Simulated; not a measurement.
Records of electronic-structure calculations.

```
! title: Simulated STM of Cr(100)-(2x1) missing row
! method: plane-wave DFT, PBE-D3(BJ), built-in PAW; Tersoff-Hamann images (and 3 further levels or steps)
! program: unnamed code
! settings of one run: cutoff 420 eV, 10×20×1 k-mesh, Fermi-Dirac occupations, smearing width 0.05 eV, collinear spin, surface Cr(100)-(2x1) missing row, biases (-0.2, -0.7, -1.5, 0.2, 0.7, 1.5) V, heights (2.5, 4) Å, starting moments 2 2 -2 -2 2 2 -2 -2 2 μB
! cost: 6 runs, 28 min in all on 4 threads of Arm Neoverse V1, shared host (the runs of this entry)
! notes: The run is spin-polarised, with a total moment of 4.14 μB a cell (absolute 20.14). The program’s warnings: moment headroom below auto and xc potential rough in thin density. The in-plane cell was held at the value typed in, not relaxed.
! work function: 3.75 eV
! filled states, sample bias -0.2 V, setpoint the mean density at 4 Å: corrugation 0.73 Å, highest over Cr
! filled states, sample bias -0.7 V, setpoint the mean density at 2.5 Å: corrugation 1.3 Å, highest over Cr
! filled states, sample bias -0.7 V, setpoint the mean density at 4 Å: corrugation 0.69 Å, highest 1.4 Å off the nearest upper atom (Cr)
! filled states, sample bias -1.5 V, setpoint the mean density at 2.5 Å: corrugation 1.2 Å, highest 1.4 Å off the nearest upper atom (Cr)
! filled states, sample bias -1.5 V, setpoint the mean density at 4 Å: corrugation 0.67 Å, highest 1.4 Å off the nearest upper atom (Cr)
! empty states, sample bias +0.2 V, setpoint the mean density at 4 Å: corrugation 0.84 Å, highest over Cr
! empty states, sample bias +0.7 V, setpoint the mean density at 2.5 Å: corrugation 1.4 Å, highest over Cr
! empty states, sample bias +0.7 V, setpoint the mean density at 4 Å: corrugation 0.74 Å, highest over Cr
! empty states, sample bias +1.5 V, setpoint the mean density at 4 Å: corrugation 0.83 Å, highest over Cr
CELL_PARAMETERS angstrom
5.76000 0.00000 0.00000
0.00000 2.88000 0.00000
0.00000 0.00000 22.76000
ATOMIC_POSITIONS crystal
Cr 0.00000 0.00000 0.37346
Cr 0.50000 0.00000 0.37346
Cr 0.25000 0.50000 0.43673
Cr 0.75000 0.50000 0.43673
Cr 0.00000 0.00000 0.50038
Cr 0.50000 0.00000 0.50123
Cr 0.24864 0.50000 0.56272
Cr 0.75136 0.50000 0.56272
Cr 0.00000 0.00000 0.62054
```

[Logs are printed without paths, hosts, clocks, repeated set-up lines and the standing remarks that a program may print on its own settings, such as how far it seeks lower states.]

[Hosts, paths, dates, database ids (printed as entryN), source tags and the programs' standing remarks are cut or masked in the printed files.]
